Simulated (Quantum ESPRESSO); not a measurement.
# 1T-SnSSe, 1 layer: a series in the field along the normal, part 3 of 4

Wanted: a table for 1T-SnSSe, 1 layer against the field along the normal, and what can be fitted to it.

Quantum ESPRESSO 7.5; plane-wave DFT, PBE, PseudoDojo fully relativistic norm-conserving pseudopotentials.

So far. Step 2 (Variable-cell relaxation of the reference):  The last row is no step: it is a fresh SCF in the final cell with a new plane-wave basis, +12 meV from the row before, a sign that the cell is biased by the basis (Pulay stress).

### Step 5. Band structure, 0 V/Å

Bands along a path place the edges.

The input, m0.bands.in:

```
&control
  prefix = 'm0.bands'
  outdir = './out'
  pseudo_dir = './pseudo'
  calculation = 'bands'
  tefield = .true.
  dipfield = .true.
/
&system
  ibrav = 0
  nat = 3
  ntyp = 3
  ecutwfc = 78
  ecutrho = 312
  occupations = 'smearing'
  smearing = 'fd'
  degauss = 0.002
  edir = 3
  emaxpos = 0.97
  eopreg = 0.04
  eamp = 0.0
  noncolin = .true.
  lspinorb = .true.
  nbnd = 42
/
&electrons
  conv_thr = 1e-07
  mixing_beta = 0.4
  electron_maxstep = 120
  mixing_mode = 'local-TF'
/
ATOMIC_SPECIES
  Se  78.9710  Se.dojo-fr-pbe-0.4-standard.upf
  Sn  118.7100  Sn.dojo-fr-pbe-0.4-standard.upf
  S   32.0600  S.dojo-fr-pbe-0.4-standard.upf
CELL_PARAMETERS angstrom
  3.72504734600000 0.00000000000000 0.00000000000000
  -1.86252367300000 3.22598563200000 0.00000000000000
  0.00000000000000 0.00000000000000 19.04787102000000
ATOMIC_POSITIONS crystal
  Se  0.666666666700 0.333333333300 0.419577295000
  Sn  0.000000000000 0.000000000000 0.505032097400
  S   0.333333333300 0.666666666700 0.582189704500
K_POINTS crystal_b
4
  0.0000000000 0.0000000000 0.0000000000 10
  0.5000000000 0.0000000000 0.0000000000 10
  0.3333333333 0.3333333333 0.0000000000 10
  0.0000000000 0.0000000000 0.0000000000 1
```

On the command line:

```
> cp -r out/m0.scf.save out/m0.bands.save
> cp out/m0.scf.xml out/m0.bands.xml
> OMP_NUM_THREADS=1 mpirun -n 4 pw.x -nk 4 -in m0.bands.in > m0.bands.out
```

Log:

```text
[banner, memory and clock lines left out]
Program PWSCF v.7.5 starts

          URL

     Presently no symmetry can be used with electric field

     Atomic positions and unit cell read from directory:
     ./out/m0.bands.save/

     G-vector sticks info

     bravais-lattice index     =            0
     lattice parameter (alat)  =       7.0393  a.u.
     unit-cell volume          =    1544.6755 (a.u.)^3
     number of atoms/cell      =            3
     number of atomic types    =            3
     number of electrons       =        36.00
     number of Kohn-Sham states=           42
     kinetic-energy cutoff     =      78.0000  Ry
     charge density cutoff     =     312.0000  Ry
     Exchange-correlation= PBE
                           (   1   4   3   4   0   0   0)
     Non magnetic calculation with spin-orbit

     celldm(1)=   7.039319  celldm(2)=   0.000000  celldm(3)=   0.000000
     celldm(4)=   0.000000  celldm(5)=   0.000000  celldm(6)=   0.000000

     crystal axes: (cart. coord. in units of alat)
               a(1) = (   1.000000   0.000000   0.000000 )
               a(2) = (  -0.500000   0.866025   0.000000 )
               a(3) = (   0.000000   0.000000   5.113457 )

     reciprocal axes: (cart. coord. in units 2 pi/alat)
               b(1) = (  1.000000  0.577350 -0.000000 )
               b(2) = (  0.000000  1.154701  0.000000 )
               b(3) = (  0.000000 -0.000000  0.195562 )

     PseudoPot. # 1 for Se read from file:
     ./pseudo/Se.dojo-fr-pbe-0.4-standard.upf
     Pseudo is Norm-conserving + core correction, Zval = 16.0
     Generated using ONCVPSP code by D. R. Hamann
     Using radial grid of 1214 points, 10 beta functions with:
                l(1) =   0
                l(2) =   0
                l(3) =   1
                l(4) =   1
                l(5) =   1
                l(6) =   1
                l(7) =   2
                l(8) =   2
                l(9) =   2
               l(10) =   2

     PseudoPot. # 2 for Sn read from file:
     ./pseudo/Sn.dojo-fr-pbe-0.4-standard.upf
     Pseudo is Norm-conserving + core correction, Zval = 14.0
     Generated using ONCVPSP code by D. R. Hamann
     Using radial grid of 1668 points, 10 beta functions with:
                l(1) =   0
                l(2) =   0
                l(3) =   1
                l(4) =   1
                l(5) =   1
                l(6) =   1
                l(7) =   2
                l(8) =   2
                l(9) =   2
               l(10) =   2

     PseudoPot. # 3 for S  read from file:
     ./pseudo/S.dojo-fr-pbe-0.4-standard.upf
     Pseudo is Norm-conserving + core correction, Zval =  6.0
     Generated using ONCVPSP code by D. R. Hamann
     Using radial grid of 1146 points, 10 beta functions with:
                l(1) =   0
                l(2) =   0
                l(3) =   1
                l(4) =   1
                l(5) =   1
                l(6) =   1
                l(7) =   2
                l(8) =   2
                l(9) =   2
               l(10) =   2

     atomic species   valence    mass     pseudopotential
     Se               16.00    78.97100     Se( 1.00)
     Sn               14.00   118.71000     Sn( 1.00)
     S                 6.00    32.06000     S ( 1.00)

     No symmetry found

   Cartesian axes

     site n.     atom                  positions (alat units)
         1        Se     tau(   1) = (   0.5000000   0.2886751   2.1454906  )
         2        Sn     tau(   2) = (   0.0000000   0.0000000   2.5824601  )
         3        S      tau(   3) = (  -0.0000000   0.5773503   2.9770023  )

     number of k points=    31  Fermi-Dirac smearing, width (Ry)=  0.0020
                       cart. coord. in units 2pi/alat
        k(    1) = (   0.0000000   0.0000000   0.0000000), wk =   0.0322581
        k(    2) = (   0.0500000   0.0288675   0.0000000), wk =   0.0322581
        k(    3) = (   0.1000000   0.0577350   0.0000000), wk =   0.0322581
        k(    4) = (   0.1500000   0.0866025   0.0000000), wk =   0.0322581
        k(    5) = (   0.2000000   0.1154701   0.0000000), wk =   0.0322581
        k(    6) = (   0.2500000   0.1443376   0.0000000), wk =   0.0322581
        k(    7) = (   0.3000000   0.1732051   0.0000000), wk =   0.0322581
        k(    8) = (   0.3500000   0.2020726   0.0000000), wk =   0.0322581
        k(    9) = (   0.4000000   0.2309401   0.0000000), wk =   0.0322581
        k(   10) = (   0.4500000   0.2598076   0.0000000), wk =   0.0322581
        k(   11) = (   0.5000000   0.2886751   0.0000000), wk =   0.0322581
        k(   12) = (   0.4833333   0.3175426   0.0000000), wk =   0.0322581
        k(   13) = (   0.4666667   0.3464102   0.0000000), wk =   0.0322581
        k(   14) = (   0.4500000   0.3752777   0.0000000), wk =   0.0322581
        k(   15) = (   0.4333333   0.4041452   0.0000000), wk =   0.0322581
        k(   16) = (   0.4166667   0.4330127   0.0000000), wk =   0.0322581
        k(   17) = (   0.4000000   0.4618802   0.0000000), wk =   0.0322581
        k(   18) = (   0.3833333   0.4907477   0.0000000), wk =   0.0322581
        k(   19) = (   0.3666667   0.5196152   0.0000000), wk =   0.0322581
        k(   20) = (   0.3500000   0.5484828   0.0000000), wk =   0.0322581
        k(   21) = (   0.3333333   0.5773503   0.0000000), wk =   0.0322581
        k(   22) = (   0.3000000   0.5196152   0.0000000), wk =   0.0322581
        k(   23) = (   0.2666667   0.4618802   0.0000000), wk =   0.0322581
        k(   24) = (   0.2333333   0.4041452   0.0000000), wk =   0.0322581
        k(   25) = (   0.2000000   0.3464102   0.0000000), wk =   0.0322581
        k(   26) = (   0.1666667   0.2886751   0.0000000), wk =   0.0322581
        k(   27) = (   0.1333333   0.2309401   0.0000000), wk =   0.0322581
        k(   28) = (   0.1000000   0.1732051   0.0000000), wk =   0.0322581
        k(   29) = (   0.0666667   0.1154701   0.0000000), wk =   0.0322581
        k(   30) = (   0.0333333   0.0577350   0.0000000), wk =   0.0322581
        k(   31) = (   0.0000000   0.0000000   0.0000000), wk =   0.0322581

     Dense  grid:   143771 G-vectors     FFT dimensions: (  40,  40, 216)

     The potential is recalculated from file :
     ./out/m0.bands.save/charge-density

     Adding external electric field

     Computed dipole along edir(3) :
        Dipole               -0.0405 Ry au,         -0.1030 Debye
        Dipole field         -0.0003 Ry au,

        Potential amp.        0.0228 Ry
        Total length         34.5554 bohr

     Starting wfcs are   44 randomized atomic wfcs

     Band Structure Calculation
     Davidson diagonalization with overlap

     ethr =  2.78E-10,  avg # of iterations = 36.1

[...]
-22.4652 -22.4644 -22.4285 -22.4281 -13.6814 -13.6812 -13.2480 -13.2470
    -8.8023  -8.7948  -6.2453  -6.2426  -4.6332  -4.5459  -4.2466  -4.1546
    -2.6292  -2.5793  -2.4474  -2.4089  -0.4313  -0.3723   2.9479   2.9734
     3.8311   3.8786

          k = 0.4333 0.4041 0.0000 ( 17988 PWs)   bands (ev):

   -48.8973 -48.8972 -48.8768 -48.8768 -48.0076 -48.0076 -47.9905 -47.9905
   -47.9813 -47.9813 -23.5124 -23.5108 -23.4922 -23.4918 -22.5016 -22.5009
   -22.4667 -22.4656 -22.4295 -22.4291 -13.6421 -13.6418 -13.2363 -13.2350
    -8.8133  -8.8034  -6.1796  -6.1752  -4.8485  -4.7618  -4.3265  -4.2299
    -2.7135  -2.6119  -2.5221  -2.5036  -0.2358  -0.1692   3.2030   3.2365
     3.7907   3.8672

          k = 0.4167 0.4330 0.0000 ( 18014 PWs)   bands (ev):

   -48.8973 -48.8972 -48.8769 -48.8769 -48.0076 -48.0076 -47.9905 -47.9905
   -47.9813 -47.9813 -23.5114 -23.5095 -23.4931 -23.4926 -22.4993 -22.4985
   -22.4686 -22.4673 -22.4306 -22.4301 -13.5939 -13.5936 -13.2251 -13.2234
    -8.8294  -8.8173  -6.0971  -6.0899  -5.0623  -4.9767  -4.4406  -4.3427
    -2.8211  -2.7063  -2.5444  -2.5204  -0.0612   0.0097   3.4110   3.4508
     3.7215   3.7820

          k = 0.4000 0.4619 0.0000 ( 17998 PWs)   bands (ev):

   -48.8973 -48.8972 -48.8768 -48.8768 -48.0076 -48.0075 -47.9905 -47.9905
   -47.9813 -47.9813 -23.5103 -23.5081 -23.4939 -23.4935 -22.4966 -22.4958
   -22.4709 -22.4694 -22.4315 -22.4311 -13.5387 -13.5383 -13.2172 -13.2152
    -8.8509  -8.8368  -6.0006  -5.9882  -5.2526  -5.1680  -4.5911  -4.4964
    -2.8934  -2.7791  -2.5565  -2.5286   0.0718   0.1447   3.5046   3.5452
     3.7028   3.7572

          k = 0.3833 0.4907 0.0000 ( 17996 PWs)   bands (ev):

   -48.8972 -48.8972 -48.8768 -48.8768 -48.0076 -48.0075 -47.9905 -47.9905
   -47.9813 -47.9813 -23.5093 -23.5067 -23.4948 -23.4945 -22.4935 -22.4930
   -22.4737 -22.4718 -22.4322 -22.4318 -13.4789 -13.4782 -13.2163 -13.2139
    -8.8765  -8.8608  -5.8957  -5.8731  -5.4034  -5.3198  -4.7686  -4.6801
    -2.9203  -2.8102  -2.5745  -2.5431   0.1568   0.2301   3.5047   3.5564
     3.7285   3.7952

          k = 0.3667 0.5196 0.0000 ( 18000 PWs)   bands (ev):

   -48.8972 -48.8972 -48.8768 -48.8768 -48.0076 -48.0075 -47.9905 -47.9905
   -47.9813 -47.9813 -23.5084 -23.5055 -23.4956 -23.4954 -22.4904 -22.4902
   -22.4767 -22.4743 -22.4326 -22.4323 -13.4171 -13.4159 -13.2264 -13.2234
    -8.9026  -8.8859  -5.7976  -5.7534  -5.4986  -5.4178  -4.9546  -4.8728
    -2.9110  -2.8055  -2.6007  -2.5676   0.2000   0.2728   3.5029   3.5664
     3.7433   3.8236

          k = 0.3500 0.5485 0.0000 ( 17992 PWs)   bands (ev):

   -48.8972 -48.8972 -48.8768 -48.8768 -48.0076 -48.0075 -47.9905 -47.9904
   -47.9813 -47.9813 -23.5079 -23.5046 -23.4961 -23.4960 -22.4880 -22.4871
   -22.4799 -22.4764 -22.4328 -22.4326 -13.3573 -13.3545 -13.2516 -13.2469
    -8.9237  -8.9064  -5.7394  -5.6641  -5.5085  -5.4448  -5.1215  -5.0443
    -2.8831  -2.7793  -2.6299  -2.6007   0.2150   0.2872   3.5156   3.5971
     3.7306   3.8299

          k = 0.3333 0.5774 0.0000 ( 17964 PWs)   bands (ev):

   -48.8972 -48.8972 -48.8768 -48.8768 -48.0075 -48.0075 -47.9905 -47.9904
   -47.9813 -47.9813 -23.5077 -23.5043 -23.4963 -23.4963 -22.4871 -22.4850
   -22.4820 -22.4773 -22.4329 -22.4326 -13.3165 -13.3032 -13.2894 -13.2741
    -8.9323  -8.9149  -5.7284  -5.6437  -5.4622  -5.4356  -5.2039  -5.1274
    -2.8649  -2.7601  -2.6435  -2.6240   0.2169   0.2889   3.5262   3.6269
     3.7077   3.8267

          k = 0.3000 0.5196 0.0000 ( 18004 PWs)   bands (ev):

   -48.8972 -48.8972 -48.8768 -48.8768 -48.0076 -48.0075 -47.9905 -47.9905
   -47.9813 -47.9813 -23.5083 -23.5053 -23.4958 -23.4954 -22.4899 -22.4895
   -22.4772 -22.4747 -22.4328 -22.4325 -13.4511 -13.4503 -13.2056 -13.2029
    -8.8847  -8.8677  -5.7643  -5.7195  -5.4859  -5.4702  -4.9529  -4.8892
    -2.9510  -2.8503  -2.5723  -2.5322   0.2272   0.2999   3.4500   3.4912
     3.8159   3.8745

          k = 0.2667 0.4619 0.0000 ( 17980 PWs)   bands (ev):

   -48.8972 -48.8972 -48.8768 -48.8768 -48.0076 -48.0075 -47.9905 -47.9905
   -47.9813 -47.9813 -23.5096 -23.5071 -23.4947 -23.4939 -22.4942 -22.4929
   -22.4723 -22.4710 -22.4331 -22.4327 -13.6886 -13.6880 -13.1675 -13.1656
    -8.7233  -8.7068  -5.8234  -5.7995  -5.3542  -5.3291  -4.5583  -4.4962
    -3.0896  -2.9841  -2.4479  -2.4081   0.2770   0.3511   3.2974   3.3105
     3.9253   3.9611

          k = 0.2333 0.4041 0.0000 ( 17970 PWs)   bands (ev):

   -48.8973 -48.8972 -48.8769 -48.8768 -48.0076 -48.0076 -47.9905 -47.9905
   -47.9813 -47.9813 -23.5109 -23.5087 -23.4936 -23.4925 -22.4966 -22.4946
   -22.4688 -22.4682 -22.4344 -22.4339 -13.9860 -13.9849 -13.1942 -13.1924
    -8.4542  -8.4377  -5.7370  -5.7168  -5.1546  -5.1287  -4.1425  -4.0744
    -3.1541  -3.0400  -2.3613  -2.3260   0.3625   0.4371   3.1924   3.2072
     3.9110   3.9701

          k = 0.2000 0.3464 0.0000 ( 18002 PWs)   bands (ev):

   -48.8973 -48.8973 -48.8769 -48.8769 -48.0077 -48.0077 -47.9905 -47.9905
   -47.9813 -47.9813 -23.5118 -23.5101 -23.4927 -23.4915 -22.4968 -22.4944
   -22.4667 -22.4664 -22.4368 -22.4362 -14.3067 -14.3055 -13.2820 -13.2803
    -8.1204  -8.1030  -5.4676  -5.4516  -4.9544  -4.9190  -3.7424  -3.6692
    -3.0702  -2.9505  -2.3326  -2.2993   0.4664   0.5399   3.1676   3.1946
     3.7315   3.8270

          k = 0.1667 0.2887 0.0000 ( 17962 PWs)   bands (ev):

   -48.8974 -48.8974 -48.8769 -48.8769 -48.0078 -48.0078 -47.9905 -47.9905
   -47.9814 -47.9813 -23.5125 -23.5113 -23.4919 -23.4905 -22.4956 -22.4930
   -22.4656 -22.4650 -22.4402 -22.4395 -14.6184 -14.6171 -13.4125 -13.4109
    -7.7889  -7.7699  -5.0402  -5.0304  -4.7204  -4.6683  -3.3872  -3.3148
    -2.8615  -2.7447  -2.3287  -2.2879   0.5780   0.6481   3.1407   3.1695
     3.4722   3.5430

          k = 0.1333 0.2309 0.0000 ( 17956 PWs)   bands (ev):

   -48.8974 -48.8974 -48.8769 -48.8769 -48.0079 -48.0078 -47.9905 -47.9905
   -47.9814 -47.9814 -23.5133 -23.5126 -23.4910 -23.4896 -22.4941 -22.4919
   -22.4642 -22.4636 -22.4437 -22.4430 -14.8967 -14.8956 -13.5607 -13.5593
    -7.5285  -7.5094  -4.5581  -4.5086  -4.3293  -4.2572  -3.1102  -3.0314
    -2.6948  -2.5839  -2.2235  -2.1699   0.6836   0.7475   2.9092   3.0190
     3.2125   3.2710

          k = 0.1000 0.1732 0.0000 ( 17938 PWs)   bands (ev):

   -48.8975 -48.8975 -48.8769 -48.8769 -48.0079 -48.0079 -47.9905 -47.9905
   -47.9815 -47.9814 -23.5143 -23.5139 -23.4901 -23.4888 -22.4936 -22.4920
   -22.4618 -22.4614 -22.4467 -22.4461 -15.1257 -15.1247 -13.7020 -13.7009
    -7.3719  -7.3558  -4.0463  -3.9746  -3.7374  -3.6475  -2.9720  -2.8981
    -2.5695  -2.4760  -1.9902  -1.9431   0.7192   0.7768   2.5996   2.7480
     2.9413   3.0431

          k = 0.0667 0.1155 0.0000 ( 17908 PWs)   bands (ev):

   -48.8975 -48.8975 -48.8769 -48.8769 -48.0080 -48.0080 -47.9904 -47.9904
   -47.9815 -47.9815 -23.5153 -23.5152 -23.4891 -23.4881 -22.4942 -22.4934
   -22.4588 -22.4586 -22.4489 -22.4484 -15.2949 -15.2943 -13.8167 -13.8160
    -7.3004  -7.2894  -3.4704  -3.4013  -3.1721  -3.0383  -2.9589  -2.8845
    -2.3336  -2.2590  -1.7832  -1.7488   0.5601   0.6170   2.2764   2.3548
     2.8604   2.8993

          k = 0.0333 0.0577 0.0000 ( 17889 PWs)   bands (ev):

   -48.8975 -48.8975 -48.8769 -48.8769 -48.0080 -48.0080 -47.9904 -47.9904
   -47.9815 -47.9815 -23.5161 -23.5161 -23.4884 -23.4878 -22.4952 -22.4949
   -22.4563 -22.4563 -22.4502 -22.4499 -15.3985 -15.3982 -13.8909 -13.8905
    -7.2753  -7.2699  -3.0567  -3.0433  -2.8824  -2.8383  -2.7065  -2.6839
    -1.9783  -1.9335  -1.6379  -1.6213   0.2408   0.2881   1.8524   1.8743
     2.9437   2.9443

          k = 0.0000 0.0000 0.0000 ( 17885 PWs)   bands (ev):

   -48.8975 -48.8975 -48.8769 -48.8769 -48.0080 -48.0080 -47.9904 -47.9904
   -47.9815 -47.9815 -23.5164 -23.5164 -23.4879 -23.4879 -22.4956 -22.4956
   -22.4554 -22.4554 -22.4504 -22.4504 -15.4333 -15.4333 -13.9164 -13.9164
    -7.2683  -7.2683  -3.0414  -3.0414  -2.6686  -2.6686  -2.5705  -2.5705
    -1.8081  -1.8081  -1.5279  -1.5279   0.0760   0.0760   1.6276   1.6276
     2.9670   2.9670

     XML data file, pseudopotentials, collected wavefunctions

                                        0.00s GPU  (     346 calls)
```

It took 2.6 min on 4 MPI ranks of Arm Neoverse V1, shared host; peak memory 1 GiB.

Band numbers count within the set of bands kept for display. Electronic bands along the path, in eV, zero at the highest filled level of the SCF mesh; v1 is the highest filled band, c1 the lowest empty one:

```tsv
point	v4	v3	v2	v1	c1	c2	c3	c4
Γ	-0.28	-0.28	0.00	0.00	1.60	1.60	3.16	3.16
halfway	-1.20	-1.18	-0.36	-0.36	1.80	1.84	4.05	4.10
M	-1.08	-1.08	-0.62	-0.62	0.74	0.74	4.03	4.03
halfway	-1.29	-1.18	-1.02	-0.99	1.47	1.54	4.94	4.98
K	-1.34	-1.23	-1.12	-1.10	1.74	1.82	5.05	5.15
halfway	-1.33	-1.22	-0.80	-0.76	2.11	2.18	4.67	4.70
Γ	-0.28	-0.28	0.00	0.00	1.60	1.60	3.16	3.16
```

Along this path the valence top lies at Γ and the conduction bottom at M.

### Step 6. Self-consistent run, 0.1 V/Å

The input, m1.scf.in:

```
&control
  prefix = 'm1.scf'
  outdir = './out'
  pseudo_dir = './pseudo'
  calculation = 'scf'
  tprnfor = .true.
  tefield = .true.
  dipfield = .true.
/
&system
  ibrav = 0
  nat = 3
  ntyp = 3
  ecutwfc = 78
  ecutrho = 312
  occupations = 'smearing'
  smearing = 'fd'
  degauss = 0.002
  edir = 3
  emaxpos = 0.97
  eopreg = 0.04
  eamp = 0.00194469
  noncolin = .true.
  lspinorb = .true.
  nbnd = 42
/
&electrons
  conv_thr = 1e-09
  mixing_beta = 0.4
  electron_maxstep = 120
  mixing_mode = 'plain'
  startingpot = 'file'
/
ATOMIC_SPECIES
  Se  78.9710  Se.dojo-fr-pbe-0.4-standard.upf
  Sn  118.7100  Sn.dojo-fr-pbe-0.4-standard.upf
  S   32.0600  S.dojo-fr-pbe-0.4-standard.upf
CELL_PARAMETERS angstrom
  3.72504734600000 0.00000000000000 0.00000000000000
  -1.86252367300000 3.22598563200000 0.00000000000000
  0.00000000000000 0.00000000000000 19.04787102000000
ATOMIC_POSITIONS crystal
  Se  0.666666666700 0.333333333300 0.419577295000
  Sn  0.000000000000 0.000000000000 0.505032097400
  S   0.333333333300 0.666666666700 0.582189704500
K_POINTS automatic
  6 6 1 0 0 0
```

On the command line:

```
> cp -r out/m0.scf.save out/m1.scf.save
> OMP_NUM_THREADS=1 mpirun -n 4 pw.x -nk 2 -in m1.scf.in > m1.scf.out
```

Log:

```text
[banner, memory and clock lines left out]
Program PWSCF v.7.5 starts
[...]
number of electrons       =        36.00
     number of Kohn-Sham states=           42
     kinetic-energy cutoff     =      78.0000  Ry
     charge density cutoff     =     312.0000  Ry
[...]
number of k points=    20  Fermi-Dirac smearing, width (Ry)=  0.0020
[...]
Dense  grid:   143771 G-vectors     FFT dimensions: (  40,  40, 216)
     The initial density is read from file :
[...]
Starting wfcs are   44 randomized atomic wfcs
[...]
estimated scf accuracy    <       0.00790802 Ry
[...]
estimated scf accuracy    <       0.05583687 Ry
[...]
estimated scf accuracy    <       0.00003948 Ry
[...]
estimated scf accuracy    <       0.00001397 Ry
[...]
estimated scf accuracy    <       0.00000098 Ry
[...]
estimated scf accuracy    <       0.00000004 Ry
[...]
estimated scf accuracy    <          3.2E-09 Ry
[...]
estimated scf accuracy    <          5.5E-09 Ry
[...]
Computed dipole along edir(3) :
        Dipole                0.0230 Ry au,          0.0584 Debye
        Dipole field          0.0002 Ry au,
        E field amplitude [Ha a.u.]:  1.9447E-03
        Potential amp.        0.1215 Ry
        Total length         34.5554 bohr
[...]
the Fermi energy is    -1.1647 ev
!    total energy              =    -422.11119006 Ry
     estimated scf accuracy    <          3.5E-10 Ry
     smearing contrib. (-TS)   =      -0.00000001 Ry
     internal energy E=F+TS    =    -422.11119006 Ry
[...]
one-electron contribution =   -1551.06710193 Ry
     hartree contribution      =     778.03389057 Ry
     xc contribution           =     -98.86673176 Ry
     ewald contribution        =     449.78883812 Ry
     electric field correction =      -0.00008507 Ry
     convergence has been achieved in   9 iterations
[...]
Total force =     0.006063     Total SCF correction =     0.000160
[...]
```

Wall time 2.6 min (4 MPI ranks); peak memory 1.3 GiB.

Read from the output:

| Quantity | Value |
| --- | --- |
| free energy | -5743.1153 eV |
| Fermi energy | -1.165 eV |
| dipole along the normal | 0.01216 e·Å |
| valence top, on the run's zero | -1.526 eV |
| conduction bottom, on the run's zero | -0.7738 eV |
| gap by band count | 0.7520 eV |

[end of part 3 of 4]

[Logs are printed without paths, hosts, clocks, repeated set-up lines and the standing remarks that a program may print on its own settings, such as how far it seeks lower states.]

[Hosts, paths, dates, database ids (printed as entryN), source tags and the programs' standing remarks are cut or masked in the printed files.]

[Maps of the electrostatic potential energy from the unnamed code leave out the sawtooth potential of an applied field or a dipole correction, so their vacuum need not be flat; planar profiles and work functions include it.]
